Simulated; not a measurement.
# 1T-BiTeBr bilayer (AB) in a perpendicular field, part 2 of 4

What dipole does a perpendicular field induce in the 1T-BiTeBr bilayer (AB), and does the gap follow? A positive field points along +c.

Plane-wave DFT, PBE-D3(BJ), built-in PAW (the session's first sound run).

So far. Step 2 (Relaxation): The lattice constant a goes from 4.296 to 4.273 Å.

## (3) Single point, field 0, start network

A sawtooth potential applies the field, turning back in the middle of the vacuum. With the dipole correction the typed value is the field outside the slab. The induced dipole is small, so the SCF threshold is tight.

The cell differs from the one that the last finished run ended in (c 49.972 → 28.277 Å).

input.yaml

```yaml
crystal:
  lattice:
    - [4.2730792539, 0.0, 0.0]
    - [-2.1365396269, 3.7005951863, 0.0]
    - [0.0, 0.0, 28.2766644889]
  atoms:
    - { symbol: Br, position: [0.6666666667, 0.3333333333, 0.3182836506] }
    - { symbol: Bi, position: [0.0, 0.0, 0.3831852158] }
    - { symbol: Te, position: [0.3333333333, 0.6666666667, 0.445744547] }
    - { symbol: Br, position: [0.0, 0.0, 0.5544467303] }
    - { symbol: Bi, position: [0.3333333333, 0.6666666667, 0.6191567463] }
    - { symbol: Te, position: [0.6666666667, 0.3333333333, 0.6817163494] }
kpoints:
  mp_grid: { grid: [12, 12, 1] }
  band_path:
    path: [[0, 0, 0], [0.5, 0, 0], [0.33333333, 0.33333333, 0], [0, 0, 0]]
    npoints: 16
hamiltonian:
  xc: pbe
  dispersion: d3bj
scf:
  occupations: { method: fermi_dirac, width: 0.02585 }
  convergence: { dr2_threshold: 1.0e-10 }
efield:
  axis: 3
  dipole_correction: true
  ramp_position: 0.97
  ramp_width: 0.06
  amplitude: 0
output:
  dos: { projected: true, e_range: [-6, 5] }
  bader: true
  write_potential: true
  write_density: true
  volumetric_format: npy
  elf: true
```

Command:

```
dft run input.yaml --threads 4 --pin off --max-ram 12288MiB --backend cpu --events-out ev --progress --plain --runs-dir out
```

Numbers of over 12 decimals in the logs are rounded to 6 here.

Log:

```text
[...]
Crystal: 6 atoms, lattice volume = 447.137 Å³
Basis set: ecut = 420 eV, 8705 PW (Γ)
Bands: 46, of which v1, the nominal top of the filled ones, is band 38 counted from 1 (37 counted from 0)
Symmetry: 6 space group operations
[...]
k-points: 19 of 144 (time reversal used)
[...]
SCF iter   1: F=—  HF=-44324.093215 eV  |F-HF|=—  |Δ(HF+E_count)|=         —  Δρ=1.46e-3  dr2=6.50e-2  ethr=1.77e-3  p=0.152 e·Å  D=6.16e-2 V/Å  ΔV_dip=-1.74 eV  dr2_dipole=1.63e-2  V_vac-E_F(+/−)=4.36/6.10 eV  ⟨swp⟩=13.9  Hψ=4805  notcnv=0  defer=1
efield: sawtooth ramp at fractional position 0.9700 (set: `efield.ramp_position`, or a place that a band, a saddle search or an elastic batch's reference lends), width 0.0600; the density the first Hamiltonian is built on has a dipole p = 0.152 e·Å; the dipole correction subtracts the counter field D = 6.16e-2 V/Å, which shifts the + side's vacuum level by -1.74 eV against the − side's; the planar-averaged density in the ramp window peaks in size at 4.7e-6 e/Å³
[...]
SCF iter   2: F=—  HF=-44324.102658 eV  |F-HF|=—  |Δ(HF+E_count)|=   9.44e-3  Δρ=1.74e-3  dr2=1.22e-1  ethr=8.56e-5  p=0.090 e·Å  D=3.65e-2 V/Å  ΔV_dip=-1.03 eV  dr2_dipole=5.89e-2  V_vac-E_F(+/−)=4.67/5.70 eV  ⟨swp⟩=3.7  Hψ=1909  notcnv=0  defer=38
[...]
SCF iter  13: F=-44324.087855 eV  HF=-44324.087855 eV  |F-HF|=2.18e-11  |Δ(HF+E_count)|=  5.09e-11  Δρ=5.28e-8  dr2=4.11e-11  ethr=1.00e-12  p=0.133 e·Å  D=5.37e-2 V/Å  ΔV_dip=-1.52 eV  dr2_dipole=4.87e-12  V_vac-E_F(+/−)=4.41/5.93 eV  ⟨swp⟩=10.8  Hψ=2700  notcnv=0
SCF 1 converged in 13 iterations: F = -44324.087855 eV  dr2 = 4.11e-11
[...]
NSCF: frozen V_eff on 49 k-points
efield: sawtooth ramp at fractional position 0.9700 (kept from the solve that this one continues, or follows in the run), width 0.0600; the density the first Hamiltonian is built on has a dipole p = 0.133 e·Å; the dipole correction subtracts the counter field D = 5.37e-2 V/Å, which shifts the + side's vacuum level by -1.52 eV against the − side's; the planar-averaged density in the ramp window peaks in size at 2.6e-6 e/Å³
[...]
SCF converged after 13 iterations
Free energy (F): -44324.087855 eV
[...]
Internal energy: -44324.087855 eV  (E = F + TS)
E sigma→0 (E₀):  -44324.087855 eV
Fermi energy:    0.451788 eV
Dipole field:    D = 0.053690 V/Å  (p = 0.132669 e·Å, saw-weighted, corrected)
Work function:   Φ+ = 4.4147 eV   Φ− = 5.9329 eV
Levels:          The Fermi level and band energies are counted from a zero that moves with the ramp; work functions are not
[...]
--- Band table (eV; the first three rows and the last of 19) ---
  k-point 0: bands = [... 34 lower, -1.0178, -0.3145, -0.3058, -0.3058, 0.9454, 1.6534, 1.7893, 1.7893, ... 4 higher]
  k-point 1: bands = [... 34 lower, -1.0817, -0.6019, -0.3651, -0.1370, 1.2484, 1.7671, 1.9013, 1.9966, ... 4 higher]
  k-point 2: bands = [... 34 lower, -1.1269, -0.8248, -0.5013, -0.1498, 1.3864, 2.1480, 2.1565, 2.2727, ... 4 higher]
  k-point 18: bands = [... 34 lower, -1.5176, -1.4266, -0.9621, -0.5486, 2.0857, 2.6424, 3.1150, 3.1700, ... 4 higher]
--- Bader charges: 6 sites ---
  site symbol  charge [e]  shift [e]
     0     Br     -0.5237     0.0000
     1     Bi      0.9625     0.0000
     2     Te     -0.4197     0.0000
     3     Br     -0.5367     0.0000
     4     Bi      0.9588     0.0000
     5     Te     -0.4411     0.0000
  estimated error of the sums over rays = 3.8e-4 e
```

Run time: 35 s. Hardware: 4 threads of Arm Neoverse V1, shared host; peak memory 1.2 GiB.

This step gave:

| Quantity | Value |
| --- | --- |
| gap on the k-mesh | 1.044 eV |
| dipole along the normal | 0.1327 e·Å |
| gap along the path | 1.044 eV |
| smallest direct gap along the path | 1.235 eV |
| step between the vacuum levels | -1.518 eV |
| ionisation energy, upper face | 4.965 eV |
| electron affinity, upper face | 3.921 eV |
| ionisation energy, lower face | 6.483 eV |
| gap, the smaller of path and mesh | 1.044 eV |

Running mean over a fixed 2.5 Å (it still follows the layers) of the planar mean; the ramp of the sawtooth is left out. Table of electron's electrostatic potential energy less the Fermi level by z:

| z (Å) | electron's electrostatic potential energy less the Fermi level (eV) |
| --- | --- |
| 4 | 5.93 |
| 5 | 5.93 |
| 6 | 5.92 |
| 7 | 5.51 |
| 8 | 1.85 |
| 9 | -1.42 |
| 10 | -5.87 |
| 11 | -5.70 |
| 12 | -3.38 |
| 13 | 0.807 |
| 14 | 1.99 |
| 15 | -0.454 |
| 16 | -3.82 |
| 17 | -6.72 |
| 18 | -6.20 |
| 19 | -2.55 |
| 20 | 1.16 |
| 21 | 3.02 |
| 22 | 4.31 |
| 23 | 4.41 |
| 24 | 4.41 |
| 25 | 4.41 |

The density of states has structure finer than the step of the table below, so its rows give means over 0.25 eV, whole bins alone (the curve runs from -6 to 2.49 eV). Peaks (eV: height): -2.610: 11.5, -2.330: 13.0, -1.530: 12.5, -1.450: 12.9, 1.990: 11.3, 2.190: 12.8, 2.440: 16.9.

Density of states against energy, zero at the Fermi level of the run, which the smearing sets inside the gap; means over each step:

| energy (eV) | density of states (states/eV a cell) |
| --- | --- |
| -5.50 | 0 |
| -5.25 | 0.156 |
| -5.00 | 2.33 |
| -4.75 | 2.45 |
| -4.50 | 2.67 |
| -4.25 | 4.41 |
| -4.00 | 6.34 |
| -3.75 | 6.06 |
| -3.50 | 5.03 |
| -3.25 | 5.70 |
| -3.00 | 5.74 |
| -2.75 | 5.90 |
| -2.50 | 6.35 |
| -2.25 | 6.75 |
| -2.00 | 5.35 |
| -1.75 | 6.88 |
| -1.50 | 8.86 |
| -1.25 | 5.25 |
| -1.00 | 4.47 |
| -0.75 | 2.65 |
| -0.50 | 1.01 |
| -0.25 | 0 |
| 0.00 | 0 |
| 0.25 | 0 |
| 0.50 | 0.0319 |
| 0.75 | 0.257 |
| 1.00 | 1.27 |
| 1.25 | 2.98 |
| 1.50 | 3.67 |
| 1.75 | 4.61 |
| 2.00 | 7.02 |
| 2.25 | 6.12 |

Projected DOS per atom over height of the atomic layer and energy from the Fermi level. Layers: Br Bi Te Br Bi Te from below.

Ten even steps from '0' (0.00 states/eV) to '9' (2.34 states/eV), each cell a mean:
```
173195
142184
010184
000041
000000
000000
000000
001000
327000
529101
819427
503428
611619
822606
943511
432721
332943
222532
000332
000221
000000
000000
```
Columns: height of the atomic layer (Å) from 9 to 19.3 (not evenly spaced); rows upwards: energy from the Fermi level (eV) from -5.96 to 2.41.

Electronic bands along the path, in eV, zero at the Fermi level of the run, which the smearing sets inside the gap:

| point | band 35 | band 36 | band 37 | band 38 | band 39 | band 40 | band 41 | band 42 |
| --- | --- | --- | --- | --- | --- | --- | --- | --- |
| Γ | -1.47 | -0.77 | -0.76 | -0.76 | 0.49 | 1.20 | 1.34 | 1.34 |
| halfway | -1.64 | -1.54 | -1.10 | -0.82 | 1.00 | 1.83 | 1.96 | 2.30 |
| M | -2.10 | -1.71 | -1.34 | -1.34 | 1.26 | 1.93 | 2.20 | 2.37 |
| halfway | -1.90 | -1.79 | -1.53 | -1.02 | 1.78 | 2.01 | 2.35 | 2.67 |
| K | -1.97 | -1.88 | -1.41 | -1.00 | 1.63 | 2.19 | 2.66 | 2.72 |
| halfway | -1.65 | -1.44 | -1.37 | -0.67 | 1.51 | 1.70 | 2.24 | 2.40 |
| Γ | -1.47 | -0.77 | -0.76 | -0.76 | 0.49 | 1.20 | 1.34 | 1.34 |

Electrostatic potential energy in the ca plane at fractional y = 0.000, with atoms of Bi and Br within 0.2 Å of it. With pseudopotentials it is smooth inside the atoms' cores, unlike the true potential.

Ten even steps from '0' (-66 eV) to '9' (6 eV), each cell a mean:
```
99999999999999998610015899999983001699999999
99999999999999999852247999999997435899999999
99999999999999999987788999999999889999999999
99999999999999999999999999999999999999899999
99999999999999999999999989999999999998889988
99999999999999999999999988999999999988888888
99999999999999999999999999999999999998889999
99999999999999999988889999999999999999999999
99999999999999999875578999999998768999999999
99999999999999998730026899999985102799999999
99999999999999998600005899999982000599999999
```
Columns run along c (16.0 Å, from fractional 0.13 to 0.70 of the cell; values clipped at the 3rd and 97th percentile), rows up along a (4.3 Å). Atoms in or near the plane, at fractional coordinates: Bi at (0.38, 0.00), Br at (0.55, 0.00).

Valence density in the ca plane at fractional y = 0.000, with atoms of Bi and Br within 0.2 Å of it. It is the smooth field of the valence electrons, not physical close to the nuclei.

Ten steps, logarithmic in the rise over the least value, from '0' (0.0 e/Å³) to '9' (7.5 e/Å³), each cell a mean:
```
00000000000000000000124799863110001355455421
00000000000000000000123577642211001245555321
00000000000000000001112344432221100123443211
00000000000000000112222222222222110011222222
00000000000000000122322111122332210000011223
00000000000000000123322111122332210000001223
00000000000000000112222111222322110001111222
00000000000000000011222233322221100112332222
00000000000000000001113456532211001234554321
00000000000000000000124789853110001355555421
00000000000000000000125899963110001355345421
```
Columns run along c (16.0 Å, from fractional 0.07 to 0.63 of the cell), rows up along a (4.3 Å). Atoms in or near the plane, at fractional coordinates: Bi at (0.38, 0.00), Br at (0.55, 0.00).

ELF in the ca plane at fractional y = 0.000, with atoms of Bi and Br within 0.2 Å of it. It is the smooth field of the valence electrons, not physical close to the nuclei.

Values, 6 rows by 16 columns, each cell a mean:
```
0.00 0.00 0.00 0.00 0.02 0.11 0.39 0.28 0.28 0.09 0.28 0.71 0.60 0.42 0.06 0.09
0.00 0.00 0.00 0.03 0.24 0.34 0.27 0.35 0.43 0.42 0.12 0.63 0.63 0.21 0.25 0.46
0.00 0.00 0.00 0.11 0.54 0.71 0.28 0.21 0.59 0.66 0.23 0.08 0.12 0.29 0.44 0.67
0.00 0.00 0.00 0.09 0.49 0.66 0.25 0.23 0.57 0.64 0.19 0.19 0.21 0.26 0.41 0.65
0.00 0.00 0.00 0.02 0.15 0.22 0.32 0.39 0.36 0.30 0.15 0.74 0.74 0.24 0.18 0.34
0.00 0.00 0.00 0.00 0.01 0.12 0.38 0.24 0.28 0.06 0.32 0.63 0.47 0.46 0.04 0.05
```
Columns run along c (16.0 Å, from fractional 0.13 to 0.70 of the cell), rows up along a (4.3 Å). Atoms in or near the plane, at fractional coordinates: Bi at (0.38, 0.00), Br at (0.55, 0.00).

The gap is 1.04 eV, with the valence edge 4.96 eV and the conduction edge 3.92 eV under the upper vacuum level. Spin-orbit coupling, left out in this run, matters for the bands of elements this heavy.

## (4) Single point, field 0.1 V/Å

Changes to input.yaml since step 3:

```diff
@@ -26,8 +26,6 @@
   dipole_correction: true
-  ramp_position: 0.97
-  ramp_width: 0.06
-  amplitude: 0
+  ramp_position: 0.9675
+  ramp_width: 0.0714
+  amplitude: 0.1
 output:
-  dos: { projected: true, e_range: [-6, 5] }
-  bader: true
   write_potential: true
@@ -35,2 +33 @@
   volumetric_format: npy
-  elf: true
```

Log:

```text
[...]
Crystal: 6 atoms, lattice volume = 447.137 Å³
Basis set: ecut = 420 eV, 8705 PW (Γ)
Bands: 46, of which v1, the nominal top of the filled ones, is band 38 counted from 1 (37 counted from 0)
Symmetry: 6 space group operations
[...]
k-points: 19 of 144 (time reversal used)
[...]
k-point 0: bands = [... 34 lower, -0.9512, -0.3394, -0.3394, -0.3266, 0.9999, 1.6183, 1.8543, 1.8543, ... 4 higher]
  k-point 1: bands = [... 34 lower, -1.0160, -0.6101, -0.3993, -0.1609, 1.3089, 1.8167, 1.9664, 1.9747, ... 4 higher]
  k-point 2: bands = [... 34 lower, -1.1284, -0.7807, -0.5367, -0.1828, 1.4451, 2.1215, 2.2217, 2.3319, ... 4 higher]
  k-point 18: bands = [... 34 lower, -1.4903, -1.4624, -0.9640, -0.5850, 2.1514, 2.6427, 3.1494, 3.2351, ... 4 higher]
[key lines of the parts left out:]
SCF converged after 13 iterations
Free energy (F): -44324.106054 eV
Fermi energy:    0.464004 eV
Dipole field:    D = 0.093593 V/Å  (p = 0.231272 e·Å, saw-weighted, corrected)
```

Elapsed: 27 s, on 4 threads; peak memory 1.1 GiB; 1.8 min of CPU time.

The dipole is 0.231 e·Å, 0.0986 e·Å from its value without field, and the gap 1.129 eV.

## (5) Single point, field -0.1 V/Å

Changes to input.yaml since step 4:

```diff
@@ -28,3 +28,3 @@
   ramp_width: 0.0714
-  amplitude: 0.1
+  amplitude: -0.1
 output:
```

Log:

```text
[...]
Crystal: 6 atoms, lattice volume = 447.137 Å³
Basis set: ecut = 420 eV, 8705 PW (Γ)
Bands: 46, of which v1, the nominal top of the filled ones, is band 38 counted from 1 (37 counted from 0)
Symmetry: 6 space group operations
[...]
k-points: 19 of 144 (time reversal used)
[...]
k-point 0: bands = [... 34 lower, -1.0743, -0.2932, -0.2640, -0.2640, 0.9006, 1.6972, 1.7343, 1.7343, ... 4 higher]
  k-point 1: bands = [... 34 lower, -1.1171, -0.5808, -0.3227, -0.1032, 1.1976, 1.7188, 1.8462, 2.0351, ... 4 higher]
  k-point 2: bands = [... 34 lower, -1.1271, -0.8477, -0.4578, -0.1085, 1.3364, 2.1013, 2.1615, 2.2449, ... 4 higher]
  k-point 18: bands = [... 34 lower, -1.5427, -1.3791, -0.9442, -0.5038, 2.0297, 2.6399, 3.1007, 3.1136, ... 4 higher]
[key lines of the parts left out:]
SCF converged after 14 iterations
Free energy (F): -44324.079528 eV
Fermi energy:    0.449019 eV
Dipole field:    D = 0.013695 V/Å  (p = 0.033841 e·Å, saw-weighted, corrected)
```

The job ended after 28 s (4 threads; peak memory 1.1 GiB; 1.8 min of CPU time).

The dipole is 0.0338 e·Å, -0.0988 e·Å from its value without field, and the gap 0.959 eV.

## (6) Single point, field 0.5 V/Å

Changes to input.yaml since step 5:

```diff
@@ -26,5 +26,5 @@
   dipole_correction: true
-  ramp_position: 0.9675
-  ramp_width: 0.0714
-  amplitude: -0.1
+  ramp_position: 0.9097
+  ramp_width: 0.187
+  amplitude: 0.5
 output:
```

Log:

```text
[...]
Crystal: 6 atoms, lattice volume = 447.137 Å³
Basis set: ecut = 420 eV, 8705 PW (Γ)
Bands: 46, of which v1, the nominal top of the filled ones, is band 38 counted from 1 (37 counted from 0)
Symmetry: 6 space group operations
[...]
k-points: 19 of 144 (time reversal used)
[...]
k-point 0: bands = [... 34 lower, -0.7049, -0.5067, -0.5067, -0.3875, 1.1783, 1.4689, 2.0952, 2.0952, ... 4 higher]
  k-point 1: bands = [... 34 lower, -0.7730, -0.6111, -0.5674, -0.2540, 1.5194, 1.7556, 2.0964, 2.2074, ... 4 higher]
  k-point 2: bands = [... 34 lower, -0.9320, -0.7062, -0.5733, -0.3427, 1.6303, 1.9849, 2.4613, 2.5627, ... 4 higher]
  k-point 18: bands = [... 34 lower, -1.5002, -1.4971, -0.9076, -0.7591, 2.3918, 2.5410, 3.3344, 3.3862, ... 4 higher]
[key lines of the parts left out:]
SCF converged after 15 iterations
Free energy (F): -44324.277183 eV
Fermi energy:    0.491747 eV
Dipole field:    D = 0.252542 V/Å  (p = 0.624040 e·Å, saw-weighted, corrected)
```

Elapsed: 28 s, on 4 threads; peak memory 1.1 GiB; 1.8 min of CPU time.

The dipole is 0.624 e·Å, 0.491 e·Å from its value without field, and the gap 1.425 eV.

## (7) Atoms held, field -0.3 V/Å

Changes to input.yaml since step 6:

```diff
@@ -26,6 +26,8 @@
   dipole_correction: true
-  ramp_position: 0.9097
-  ramp_width: 0.187
-  amplitude: 0.5
+  ramp_position: 0.9649
+  ramp_width: 0.0765
+  amplitude: -0.3
 output:
+  dos: { projected: true, e_range: [-6, 5] }
+  bader: true
   write_potential: true
@@ -33 +35,2 @@
   volumetric_format: npy
+  elf: true
```

Log:

```text
[...]
Crystal: 6 atoms, lattice volume = 447.137 Å³
Basis set: ecut = 420 eV, 8705 PW (Γ)
Bands: 46, of which v1, the nominal top of the filled ones, is band 38 counted from 1 (37 counted from 0)
Symmetry: 6 space group operations
[...]
k-points: 19 of 144 (time reversal used)
[...]
k-point 18: bands = [... 34 lower, -1.6182, -1.2945, -0.9072, -0.4292, 1.9082, 2.5897, 2.9902, 3.0920, ... 4 higher]
--- Bader charges: 6 sites ---
  site symbol  charge [e]  shift [e]
     0     Br     -0.5059     0.0000
     1     Bi      0.9711     0.0000
     2     Te     -0.4359     0.0000
     3     Br     -0.5273     0.0000
     4     Bi      0.9654     0.0000
     5     Te     -0.4673     0.0000
  estimated error of the sums over rays = 3.9e-4 e
[key lines of the parts left out:]
SCF converged after 14 iterations
Free energy (F): -44324.092593 eV
Fermi energy:    0.432535 eV
Dipole field:    D = -0.066659 V/Å  (p = -0.164716 e·Å, saw-weighted, corrected)
```

Wall time 36 s (4 threads); peak memory 1.2 GiB.

The dipole is -0.165 e·Å, -0.297 e·Å from its value without field, and the gap 0.797 eV.

## (8) Response, atoms held

This step: plane-wave DFT, PBE-D3(BJ), built-in PAW; response to a field along the normal, atoms held.

The dipoles give the slope, and the difference of two potentials shows where the field is screened.

This step gave:

* equivalent conductor thickness p/(ε₀AE): 11.30 Å
* distance between the outer atoms: 10.28 Å

Table of dipole of the cell by applied field:

| applied field (V/Å) | dipole of the cell (e·Å) |
| --- | --- |
| -0.300 | -0.165 |
| -0.100 | 0.0338 |
| 0.000 | 0.133 |
| 0.100 | 0.231 |
| 0.500 | 0.624 |

Local field over the applied field, running mean. From the potentials at -0.1 and 0.1 V/Å; running mean over 2.5 Å. Local field over applied field against z:

| z (Å) | local field over applied field |
| --- | --- |
| 4.5 | 0.999 |
| 5.0 | 0.998 |
| 5.5 | 0.993 |
| 6.0 | 0.979 |
| 6.5 | 0.940 |
| 7.0 | 0.852 |
| 7.5 | 0.715 |
| 8.0 | 0.551 |
| 8.5 | 0.383 |
| 9.0 | 0.237 |
| 9.5 | 0.141 |
| 10.0 | 0.0894 |
| 10.5 | 0.0569 |
| 11.0 | 0.0374 |
| 11.5 | 0.0281 |
| 12.0 | 0.0362 |
| 12.5 | 0.0795 |
| 13.0 | 0.164 |
| 13.5 | 0.252 |
| 14.0 | 0.305 |
| 14.5 | 0.312 |
| 15.0 | 0.278 |
| 15.5 | 0.208 |
| 16.0 | 0.136 |
| 16.5 | 0.0873 |
| 17.0 | 0.0552 |
| 17.5 | 0.0332 |
| 18.0 | 0.0238 |
| 18.5 | 0.0293 |
| 19.0 | 0.0671 |
| 19.5 | 0.168 |
| 20.0 | 0.322 |
| 20.5 | 0.497 |
| 21.0 | 0.671 |
| 21.5 | 0.819 |
| 22.0 | 0.917 |
| 22.5 | 0.967 |
| 23.0 | 0.988 |
| 23.5 | 0.996 |
| 24.0 | 0.999 |

Electrons, planar mean, per unit field. Induced electron density against z:

z (Å), induced electron density (e/Å³ per V/Å) and a bar from the least value:
```
      4.5    0.00000 ###############
      5.0    0.00001 ###############
      5.5    0.00003 ###############
      6.0    0.00009 ###############
      6.5    0.00028 ################
      7.0    0.00081 ###################
      7.5    0.00198 ########################
      8.0    0.00329 ##############################
      8.5    0.00226 #########################
      9.0    0.00102 ####################
      9.5    0.00051 #################
     10.0   -0.00014 ##############
     10.5    0.00002 ###############
     11.0    0.00071 ##################
     11.5    0.00038 #################
     12.0   -0.00023 ##############
     12.5   -0.00067 ############
     13.0   -0.00129 #########
     13.5   -0.00198 ######
     14.0   -0.00122 #########
     14.5    0.00094 ###################
     15.0    0.00192 ########################
     15.5    0.00101 ####################
     16.0    0.00052 #################
     16.5    0.00006 ###############
     17.0   -0.00009 ###############
     17.5    0.00049 #################
     18.0    0.00058 ##################
     18.5   -0.00027 ##############
     19.0   -0.00044 #############
     19.5   -0.00121 #########
     20.0   -0.00226 #####
     20.5   -0.00327 
     21.0   -0.00219 #####
     21.5   -0.00103 ##########
     22.0   -0.00042 #############
     22.5   -0.00016 ##############
     23.0   -0.00006 ###############
     23.5   -0.00002 ###############
     24.0   -0.00001 ###############
```

The smaller of the gaps on the path and on the k-mesh, counted as 0 under 0.03 eV. Gap against applied field:

| applied field (V/Å) | gap (eV) |
| --- | --- |
| -0.300 | 0.796 |
| -0.100 | 0.959 |
| 0.000 | 1.04 |
| 0.100 | 1.13 |
| 0.500 | 1.43 |

By hand: between -0.1 and 0.1 V/Å the dipole changes by 0.1974 e·Å, a slope of 0.9872 e·Å²/V. A perfect conductor of thickness t has p = ε₀AEt, so t = 180.95 × 0.9872 / 15.813 = 11.30 Å (e/ε₀ = 180.95 V·Å, A in Å²).

The induced dipole is that of a conductor 11.30 Å thick.

(Continued in part 3 of 4.)

[Logs are printed without paths, hosts, clocks, repeated set-up lines and the standing remarks that a program may print on its own settings, such as how far it seeks lower states.]

[Hosts, paths, dates, database ids (printed as entryN), source tags and the programs' standing remarks are cut or masked in the printed files.]

[Maps of the electrostatic potential energy from the program leave out the sawtooth potential of an applied field or a dipole correction, so their vacuum need not be flat; planar profiles and work functions include it.]
